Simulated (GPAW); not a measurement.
# Cl/Ir(111) in an electric field

How does Cl/Ir(111) screen a perpendicular field?

Calculated with GPAW 26.7.0; GPAW, PAW setups; slab in vacuum, relaxation, in the first sound run; inputs show where later runs differ.

### Step 1. Set-up

The cell holds 5 atoms: 4 Ir and 1 Cl. Its edges and angles: a = 2.715 Å, b = 2.715 Å, c = 26.811 Å, α = 90.0°, β = 90.0°, γ = 60.0°. Vacuum lies along c.

Coordinates:

```
Ir Cl
1.0
     2.71529    0.00000    0.00000
     1.35765    2.35151    0.00000
     0.00000    0.00000   26.81139
Ir Cl
4 1
Cartesian
  0.0000 0.0000 9.0000
  1.3576 0.7838 11.2170
  2.7153 1.5677 13.4341
  0.0000 0.0000 15.6511
  1.3576 0.0000 17.8114
```

### Step 2. Relaxation

Forces are removed first; all later runs use this geometry. The lowest 2 atoms are held at bulk positions and keep their forces.

File run.py:

```python
import json
import numpy as np
from ase import Atoms
from ase.constraints import FixAtoms
from ase.optimize import BFGS
from gpaw import GPAW, PW

slab = Atoms(
    ['Ir', 'Ir', 'Ir', 'Ir', 'Cl'],
    positions=[
        [0.00000, 0.00000, 9.00000],
        [1.35765, 0.78384, 11.21703],
        [2.71529, 1.56767, 13.43405],
        [0.00000, 0.00000, 15.65108],
        [1.35765, 0.00000, 17.81139]],
    cell=[[2.71529, 0.0, 0.0], [1.35765, 2.35151, 0.0], [0.0, 0.0, 26.81139]],
    pbc=[True, True, False])

slab.calc = GPAW(mode=PW(400), xc='PBE', kpts={'size': (13, 13, 1), 'gamma': True},
                 occupations={'name': 'fermi-dirac', 'width': 0.1}, nbands='160%',
                 convergence={'density': 1e-05}, maxiter=200,
                 poissonsolver={'dipolelayer': 'xy'},
                 symmetry={'tolerance': 1e-3, 'extra_ids': [1, 1, 0, 0, 0]}, txt='slab.txt')
result = {}
slab.set_constraint(FixAtoms([0, 1]))
path = []
opt = BFGS(slab, maxstep=0.2)
opt.attach(lambda: path.append((slab.get_potential_energy(), slab.positions.tolist(), slab.get_forces().tolist())))
result['relaxed'] = bool(opt.run(fmax=0.03, steps=40))
result['path'] = path
energy = slab.get_potential_energy()
fermi = slab.calc.get_fermi_level()
v = slab.calc.get_electrostatic_potential().mean((0, 1)) - fermi
n = slab.calc.get_pseudo_density().mean((0, 1))
L = slab.cell[2, 2]
z = np.arange(len(v)) * L / len(v)
low, high = slab.positions[:, 2].min(), slab.positions[:, 2].max()
below, above = np.interp([low - 6.8, high + 6.8], z, v)
slopes = [np.interp(x, z, np.gradient(v, z)) for x in (low - 6.8, high + 6.8)]
eps = np.array([[slab.calc.get_eigenvalues(k, s) for k in range(len(slab.calc.get_ibz_k_points()))]
                for s in range(slab.calc.get_number_of_spins())]) - fermi
top, bottom = eps[eps < 0].max(), eps[eps > 0].min()
dipole = slab.get_dipole_moment()[2]
print(f'energy {energy:.4f} eV, Fermi level {fermi:.4f} eV, dipole {dipole:.5f} e A')
print(f'potential 6.8 A off the faces, from the Fermi level: lower {below:.4f} eV, upper {above:.4f} eV')
print(f'slope of the potential there: lower {slopes[0]:.5f}, upper {slopes[1]:.5f} eV/A')
print(f'nearest levels on the mesh: {top:.4f} and {bottom:.4f} eV')
print('magnetic moment', round(slab.get_magnetic_moment(), 3))
result.update(energy=energy, fermi=fermi, dipole=dipole, below=below, above=above, slopes=slopes, edges=[top, bottom],
              z=z.tolist(), v=v.tolist(), n=n.tolist(), positions=slab.positions.tolist(),
              forces=slab.get_forces(apply_constraint=False).tolist(), moments=slab.get_magnetic_moments().tolist())
json.dump(result, open('result.json', 'w'))
```

Launch:

```
$ OMP_NUM_THREADS=1 OPENBLAS_NUM_THREADS=1 python run.py
```

Output:

```text
Step          Energy          fmax
BFGS:    0      -36.991595        0.328003
BFGS:    1      -36.994386        0.267266
BFGS:    2      -37.001140        0.196046
BFGS:    3      -37.001955        0.160526
BFGS:    4      -37.003790        0.043260
BFGS:    5      -37.003841        0.037472
BFGS:    6      -37.004149        0.067714
BFGS:    7      -37.004275        0.042991
BFGS:    8      -37.004360        0.017033
energy -36.9211 eV, Fermi level 2.4810 eV, dipole 0.01209 e A
potential 6.8 A off the faces, from the Fermi level: lower 5.5403 eV, upper 5.2045 eV
slope of the potential there: lower -0.00014, upper 0.00009 eV/A
nearest levels on the mesh: -0.0091 and 0.0170 eV
magnetic moment 0.0
```

The job ended after 37 min (1 thread of Arm Neoverse V1, shared host; peak memory 0.34 GiB).

This run has no spin polarisation, although Ir can carry a moment.

Relaxation path:

```csv
step,energy less that of the first step (eV),largest force (eV/Å)
1,0.0000,0.3280
2,-0.0027,0.2673
3,-0.0091,0.1960
4,-0.0099,0.1605
5,-0.0117,0.0433
6,-0.0118,0.0375
7,-0.0121,0.0677
8,-0.0122,0.0430
9,-0.0123,0.0170
```

The atoms that moved most (Å):

```csv
atom,dx,dy,dz,length
Cl5,0.000,0.009,0.040,0.041
Ir4,0.000,-0.040,-0.007,0.040
Ir3,0.000,0.034,0.009,0.035
```

The relaxed structure:

```
Ir Cl
1.0
     2.71529    0.00000    0.00000
     1.35765    2.35151    0.00000
     0.00000    0.00000   26.81139
Ir Cl
4 1
Direct
  0.00000 0.00000 0.33568
  0.33333 0.33333 0.41837
  0.65951 0.68099 0.50138
  0.00845 0.98310 0.58348
  0.49815 0.00370 0.66580
```

Numbers from this step:

```yaml
dipole_along_the_normal: 0.01209 e·Å
levels_nearest_the_fermi_level_on_the_mesh: -0.009089, 0.01701 eV from the Fermi level
upper_work_function: 5.205 eV
lower_work_function: 5.540 eV
```

The electrostatic potential energy of an electron (without an applied field's), less the Fermi level, planar mean oscillates, so the rows of the table below give means over windows of 2.25 Å about each position, cut where the curve ends. Its maxima inside the range that stand out by 2 % of the span (Å: eV): 10.1: -1.75, 12.3: -1.96, 14.6: -2.13, 16.8: -0.170. Its minima: 9.0: -30.9, 11.3: -31.3, 13.4: -31.4, 15.7: -31.1, 17.8: -26.6.

Table of electrostatic potential energy of an electron (without an applied field's), less the Fermi level, planar mean by z; means over each step:

```csv
z (Å),"electrostatic potential energy of an electron (without an applied field's), less the Fermi level, planar mean (eV)"
1.12,5.53
3.38,5.54
5.62,5.51
7.88,-4.53
10.12,-14.9
12.38,-15.1
14.62,-15.3
16.88,-12.0
19.12,0.483
21.38,5.20
23.62,5.20
25.88,5.21
```

The pseudo valence density, planar mean oscillates, so the rows of the table below give means over windows of 2.14 Å about each position, cut where the curve ends. Its maxima inside the range that stand out by 2 % of the span (Å: e/Å³): 9.0: 2.28, 11.2: 2.25, 13.5: 2.24, 15.7: 2.29, 17.6: 0.727. Its minima: 10.1: 0.384, 12.2: 0.389, 14.6: 0.391, 16.7: 0.282.

Pseudo valence density, planar mean against z; means over each step:

```csv
z (Å),"pseudo valence density, planar mean (e/Å³)"
3.21,0
5.35,5.2e-4
7.49,0.190
9.63,1.06
11.77,1.06
13.91,1.08
16.05,1.04
18.19,0.467
20.33,0.00516
22.47,4.3e-6
```

The relaxation lowered the energy of the cell by 0.0123 eV (energies extrapolated to zero smearing; the optimiser's log prints free energies). The largest force left on a free atom is 0.017 eV/Å.

### Step 3. The slab's potential

The work function is the vacuum plateau of the electrostatic potential less the Fermi level; a dipole layer lets the two faces have plateaus of their own.

This step: GPAW, PAW setups; slab in vacuum (GPAW 26.7.0).

run.py, as its differences from that of step 2:

```diff
@@ -3,4 +3,2 @@
 from ase import Atoms
-from ase.constraints import FixAtoms
-from ase.optimize import BFGS
 from gpaw import GPAW, PW
@@ -12,5 +10,5 @@
         [1.35765, 0.78384, 11.21703],
-        [2.71529, 1.56767, 13.43405],
-        [0.00000, 0.00000, 15.65108],
-        [1.35765, 0.00000, 17.81139]],
+        [2.71529, 1.60135, 13.44267],
+        [-0.00000, -0.03974, 15.64401],
+        [1.35765, 0.00870, 17.85099]],
     cell=[[2.71529, 0.0, 0.0], [1.35765, 2.35151, 0.0], [0.0, 0.0, 26.81139]],
@@ -22,10 +20,4 @@
                  poissonsolver={'dipolelayer': 'xy'},
-                 symmetry={'tolerance': 1e-3, 'extra_ids': [1, 1, 0, 0, 0]}, txt='slab.txt')
+                 symmetry={'tolerance': 1e-3}, txt='slab.txt')
 result = {}
-slab.set_constraint(FixAtoms([0, 1]))
-path = []
-opt = BFGS(slab, maxstep=0.2)
-opt.attach(lambda: path.append((slab.get_potential_energy(), slab.positions.tolist(), slab.get_forces().tolist())))
-result['relaxed'] = bool(opt.run(fmax=0.03, steps=40))
-result['path'] = path
 energy = slab.get_potential_energy()
```

Output:

```text
energy -36.9211 eV, Fermi level 2.4809 eV, dipole 0.01203 e A
potential 6.8 A off the faces, from the Fermi level: lower 5.5403 eV, upper 5.2048 eV
slope of the potential there: lower -0.00013, upper 0.00008 eV/A
nearest levels on the mesh: -0.0090 and 0.0169 eV
magnetic moment 0.0
```

The job ended after 5.2 min (1 thread; peak memory 0.33 GiB).

Numbers from this step:

- dipole along the normal: 0.01203 e·Å
- levels nearest the Fermi level on the mesh: -0.009013, 0.01691 eV from the Fermi level

The electrostatic potential energy of an electron (without an applied field's), less the Fermi level, planar mean oscillates, so the rows of the table below give means over windows of 2.25 Å about each position, cut where the curve ends. Its maxima inside the range that stand out by 2 % of the span (Å: eV): 10.1: -1.75, 12.3: -1.96, 14.6: -2.13, 16.8: -0.170. Its minima: 9.0: -30.9, 11.3: -31.3, 13.4: -31.4, 15.7: -31.1, 17.8: -26.6.

Table of electrostatic potential energy of an electron (without an applied field's), less the Fermi level, planar mean by z; means over each step:

(Unchanged from step 2.)

The pseudo valence density, planar mean oscillates, so the rows of the table below give means over windows of 2.14 Å about each position, cut where the curve ends. Its maxima inside the range that stand out by 2 % of the span (Å: e/Å³): 9.0: 2.28, 11.2: 2.25, 13.5: 2.24, 15.7: 2.29, 17.6: 0.727. Its minima: 10.1: 0.384, 12.2: 0.389, 14.6: 0.391, 16.7: 0.282.

Pseudo valence density, planar mean against z; means over each step:

```csv
z (Å),"pseudo valence density, planar mean (e/Å³)"
3.21,0
5.35,5.2e-4
7.49,0.190
9.63,1.06
11.77,1.06
13.91,1.08
16.05,1.04
18.19,0.467
20.33,0.00516
22.47,4.3e-6
```

Force by atom:

```csv
atom,x (eV/Å),y (eV/Å),z (eV/Å),size
Ir1,0.000,-0.039,0.165,0.170
Ir2,0.000,0.046,-0.164,0.170
Ir3,0.000,-0.012,-0.008,0.014
Ir4,0.000,0.005,-0.010,0.011
Cl5,0.000,-0.001,0.017,0.017
```

The potential is flat to 1.3e-4 eV/Å where it is read, so the vacuum is wide enough.

### Step 4. Field on

A uniform field along the normal polarises the slab; the atoms stay fixed, so this is the electronic response alone.

run.py, as its differences from that of step 3:

```diff
@@ -4,2 +4,3 @@
 from gpaw import GPAW, PW
+from gpaw.external import ConstantElectricField
 
@@ -20,2 +21,3 @@
                  poissonsolver={'dipolelayer': 'xy'},
+                 external=ConstantElectricField(-0.2, [0, 0, 1]),
                  symmetry={'tolerance': 1e-3}, txt='slab.txt')
```

Output:

```text
energy -36.9269 eV, Fermi level 2.5147 eV, dipole -0.06928 e A
potential 6.8 A off the faces, from the Fermi level: lower 4.3321 eV, upper 6.2955 eV
slope of the potential there: lower -0.00010, upper 0.00005 eV/A
nearest levels on the mesh: -0.0104 and 0.0186 eV
magnetic moment 0.0
```

Elapsed: 8.2 min, on 1 thread; peak memory 0.5 GiB.

This step gave:

```yaml
dipole_along_the_normal: -0.06928 e·Å
levels_nearest_the_fermi_level_on_the_mesh: -0.01036, 0.01863 eV from the Fermi level
potential_below_the_slab_the_applied_field_s_own_ramp_left_out: 4.332 eV from the Fermi level
potential_above_the_slab_the_applied_field_s_own_ramp_left_out: 6.296 eV from the Fermi level
```

Table of electrostatic potential energy of an electron (without an applied field's), less the Fermi level, planar mean by z:

```csv
z (Å),"electrostatic potential energy of an electron (without an applied field's), less the Fermi level, planar mean (eV)"
0.0,5.31
0.5,4.33
1.0,4.33
1.5,4.33
2.0,4.33
2.5,4.33
3.0,4.33
3.5,4.33
4.0,4.33
4.5,4.33
5.0,4.33
5.5,4.33
6.0,4.31
6.5,4.25
7.0,4.01
7.5,3.02
8.0,-1.04
8.5,-15.5
9.0,-31.7
9.5,-15.8
10.0,-2.84
10.5,-8.06
11.0,-27.7
11.5,-25.2
12.0,-6.07
12.5,-3.24
13.0,-18.1
13.5,-31.1
14.0,-13.1
14.5,-2.02
15.0,-9.27
15.5,-28.6
16.0,-21.0
16.5,-3.32
17.0,0.119
17.5,-13.0
18.0,-22.4
18.5,-1.21
19.0,4.95
19.5,6.05
20.0,6.25
20.5,6.29
21.0,6.29
21.5,6.29
22.0,6.30
22.5,6.30
23.0,6.30
23.5,6.30
24.0,6.30
24.5,6.30
25.0,6.30
25.5,6.30
26.0,6.30
26.5,6.11
```

Force by atom:

```csv
atom,x (eV/Å),y (eV/Å),z (eV/Å),size
Ir1,0.000,-0.039,0.167,0.172
Ir2,0.000,0.047,-0.164,0.171
Ir3,0.000,-0.012,-0.013,0.017
Ir4,0.000,0.005,-0.024,0.024
Cl5,0.000,-0.001,0.032,0.032
```

The dipole is now -0.0693 e Å, against 0.012 in the run without a field.

### Step 5. In a field

run.py, as its differences from that of step 4:

```diff
@@ -21,3 +21,3 @@
                  poissonsolver={'dipolelayer': 'xy'},
-                 external=ConstantElectricField(-0.2, [0, 0, 1]),
+                 external=ConstantElectricField(-0.1, [0, 0, 1]),
                  symmetry={'tolerance': 1e-3}, txt='slab.txt')
```

Output:

```text
energy -36.9220 eV, Fermi level 2.4983 eV, dipole -0.02873 e A
potential 6.8 A off the faces, from the Fermi level: lower 4.9353 eV, upper 5.7495 eV
slope of the potential there: lower -0.00010, upper 0.00005 eV/A
nearest levels on the mesh: -0.0097 and 0.0178 eV
magnetic moment 0.0
```

It took 10 min on 1 thread; peak memory 0.5 GiB.

Numbers from this step:

```
dipole along the normal                                         : -0.02873 e·Å
levels nearest the Fermi level on the mesh                      : -0.009706, 0.01780 eV from the Fermi level
potential below the slab, the applied field's own ramp left out : 4.935 eV from the Fermi level
potential above the slab, the applied field's own ramp left out : 5.749 eV from the Fermi level
```

Table of electrostatic potential energy of an electron (without an applied field's), less the Fermi level, planar mean by z:

```csv
z (Å),"electrostatic potential energy of an electron (without an applied field's), less the Fermi level, planar mean (eV)"
0.0,5.34
0.5,4.94
1.0,4.94
1.5,4.94
2.0,4.94
2.5,4.94
3.0,4.94
3.5,4.94
4.0,4.93
4.5,4.93
5.0,4.93
5.5,4.93
6.0,4.91
6.5,4.85
7.0,4.60
7.5,3.59
8.0,-0.499
8.5,-15.0
9.0,-31.2
9.5,-15.4
10.0,-2.49
10.5,-7.77
11.0,-27.5
11.5,-25.0
12.0,-5.92
12.5,-3.15
13.0,-18.0
13.5,-31.1
14.0,-13.1
14.5,-2.13
15.0,-9.43
15.5,-28.8
16.0,-21.3
16.5,-3.62
17.0,-0.239
17.5,-13.4
18.0,-22.9
18.5,-1.71
19.0,4.42
19.5,5.51
20.0,5.70
20.5,5.74
21.0,5.75
21.5,5.75
22.0,5.75
22.5,5.75
23.0,5.75
23.5,5.75
24.0,5.75
24.5,5.75
25.0,5.75
25.5,5.75
26.0,5.75
26.5,5.67
```

Force by atom:

```csv
atom,x (eV/Å),y (eV/Å),z (eV/Å),size
Ir1,0.000,-0.039,0.167,0.171
Ir2,0.000,0.047,-0.164,0.170
Ir3,0.000,-0.011,-0.010,0.016
Ir4,0.000,0.005,-0.017,0.018
Cl5,0.000,-0.001,0.024,0.024
```

The dipole is now -0.0287 e Å, against 0.012 in the run without a field.

### Step 6. In a field

run.py, as its differences from that of step 5:

```diff
@@ -21,3 +21,3 @@
                  poissonsolver={'dipolelayer': 'xy'},
-                 external=ConstantElectricField(-0.1, [0, 0, 1]),
+                 external=ConstantElectricField(-0.05, [0, 0, 1]),
                  symmetry={'tolerance': 1e-3}, txt='slab.txt')
```

Output:

```text
energy -36.9211 eV, Fermi level 2.4898 eV, dipole -0.00845 e A
potential 6.8 A off the faces, from the Fermi level: lower 5.2373 eV, upper 5.4768 eV
slope of the potential there: lower -0.00010, upper 0.00006 eV/A
nearest levels on the mesh: -0.0094 and 0.0174 eV
magnetic moment 0.0
```

Elapsed: 9.2 min, on 1 thread; peak memory 0.5 GiB.

### Step 7. Field on

run.py, as its differences from that of step 6:

```diff
@@ -21,3 +21,3 @@
                  poissonsolver={'dipolelayer': 'xy'},
-                 external=ConstantElectricField(-0.05, [0, 0, 1]),
+                 external=ConstantElectricField(0.05, [0, 0, 1]),
                  symmetry={'tolerance': 1e-3}, txt='slab.txt')
```

Output:

```text
energy -36.9223 eV, Fermi level 2.4725 eV, dipole 0.03220 e A
potential 6.8 A off the faces, from the Fermi level: lower 5.8433 eV, upper 4.9309 eV
slope of the potential there: lower -0.00010, upper 0.00004 eV/A
nearest levels on the mesh: -0.0089 and 0.0168 eV
magnetic moment 0.0
```

It took 9.2 min on 1 thread; peak memory 0.5 GiB.

The electrostatic potential energy of an electron (without an applied field's), less the Fermi level, planar mean oscillates, so the rows of the table below give means over windows of 2.25 Å about each position, cut where the curve ends. Its maxima inside the range that stand out by 2 % of the span (Å: eV): 10.1: -1.59, 12.3: -1.90, 14.6: -2.19, 16.8: -0.341. Its minima: 9.0: -30.7, 11.3: -31.2, 13.4: -31.4, 15.7: -31.2, 17.8: -26.8.

Table of electrostatic potential energy of an electron (without an applied field's), less the Fermi level, planar mean by z; means over each step:

```csv
z (Å),"electrostatic potential energy of an electron (without an applied field's), less the Fermi level, planar mean (eV)"
1.12,5.81
3.38,5.84
5.62,5.81
7.88,-4.26
10.12,-14.8
12.38,-15.0
14.62,-15.3
16.88,-12.2
19.12,0.222
21.38,4.93
23.62,4.93
25.88,4.95
```

### Step 8. In a field

run.py, as its differences from that of step 7:

```diff
@@ -21,3 +21,3 @@
                  poissonsolver={'dipolelayer': 'xy'},
-                 external=ConstantElectricField(0.05, [0, 0, 1]),
+                 external=ConstantElectricField(0.1, [0, 0, 1]),
                  symmetry={'tolerance': 1e-3}, txt='slab.txt')
```

Output:

```text
energy -36.9244 eV, Fermi level 2.4637 eV, dipole 0.05249 e A
potential 6.8 A off the faces, from the Fermi level: lower 6.1462 eV, upper 4.6587 eV
slope of the potential there: lower -0.00010, upper 0.00003 eV/A
nearest levels on the mesh: -0.0085 and 0.0163 eV
magnetic moment 0.0
```

The job ended after 10 min (1 thread; peak memory 0.5 GiB).

Table of electrostatic potential energy of an electron (without an applied field's), less the Fermi level, planar mean by z:

```csv
z (Å),"electrostatic potential energy of an electron (without an applied field's), less the Fermi level, planar mean (eV)"
0.0,5.40
0.5,6.15
1.0,6.15
1.5,6.15
2.0,6.15
2.5,6.15
3.0,6.15
3.5,6.15
4.0,6.15
4.5,6.15
5.0,6.14
5.5,6.14
6.0,6.12
6.5,6.05
7.0,5.78
7.5,4.74
8.0,0.581
8.5,-14.0
9.0,-30.4
9.5,-14.6
10.0,-1.81
10.5,-7.19
11.0,-27.0
11.5,-24.6
12.0,-5.64
12.5,-2.97
13.0,-17.9
13.5,-31.1
14.0,-13.3
14.5,-2.35
15.0,-9.75
15.5,-29.3
16.0,-21.8
16.5,-4.24
17.0,-0.954
17.5,-14.2
18.0,-23.8
18.5,-2.71
19.0,3.37
19.5,4.43
20.0,4.62
20.5,4.65
21.0,4.66
21.5,4.66
22.0,4.66
22.5,4.66
23.0,4.66
23.5,4.66
24.0,4.66
24.5,4.66
25.0,4.66
25.5,4.66
26.0,4.66
26.5,4.80
```

The dipole is now 0.0525 e Å, against 0.012 in the run without a field.

### Step 9. In a field

run.py, as its differences from that of step 8:

```diff
@@ -21,3 +21,3 @@
                  poissonsolver={'dipolelayer': 'xy'},
-                 external=ConstantElectricField(0.1, [0, 0, 1]),
+                 external=ConstantElectricField(0.2, [0, 0, 1]),
                  symmetry={'tolerance': 1e-3}, txt='slab.txt')
```

Output:

```text
energy -36.9316 eV, Fermi level 2.4454 eV, dipole 0.09314 e A
potential 6.8 A off the faces, from the Fermi level: lower 6.7542 eV, upper 4.1148 eV
slope of the potential there: lower -0.00011, upper 0.00004 eV/A
nearest levels on the mesh: -0.0081 and 0.0157 eV
magnetic moment 0.0
```

Wall time 11 min (1 thread); peak memory 0.5 GiB.

[end of part 1 of 2]

[Logs are printed without paths, hosts, clocks, repeated set-up lines and the standing remarks that a program may print on its own settings, such as how far it seeks lower states.]

[Hosts, paths, dates, database ids (printed as entryN), source tags and the programs' standing remarks are cut or masked in the printed files.]
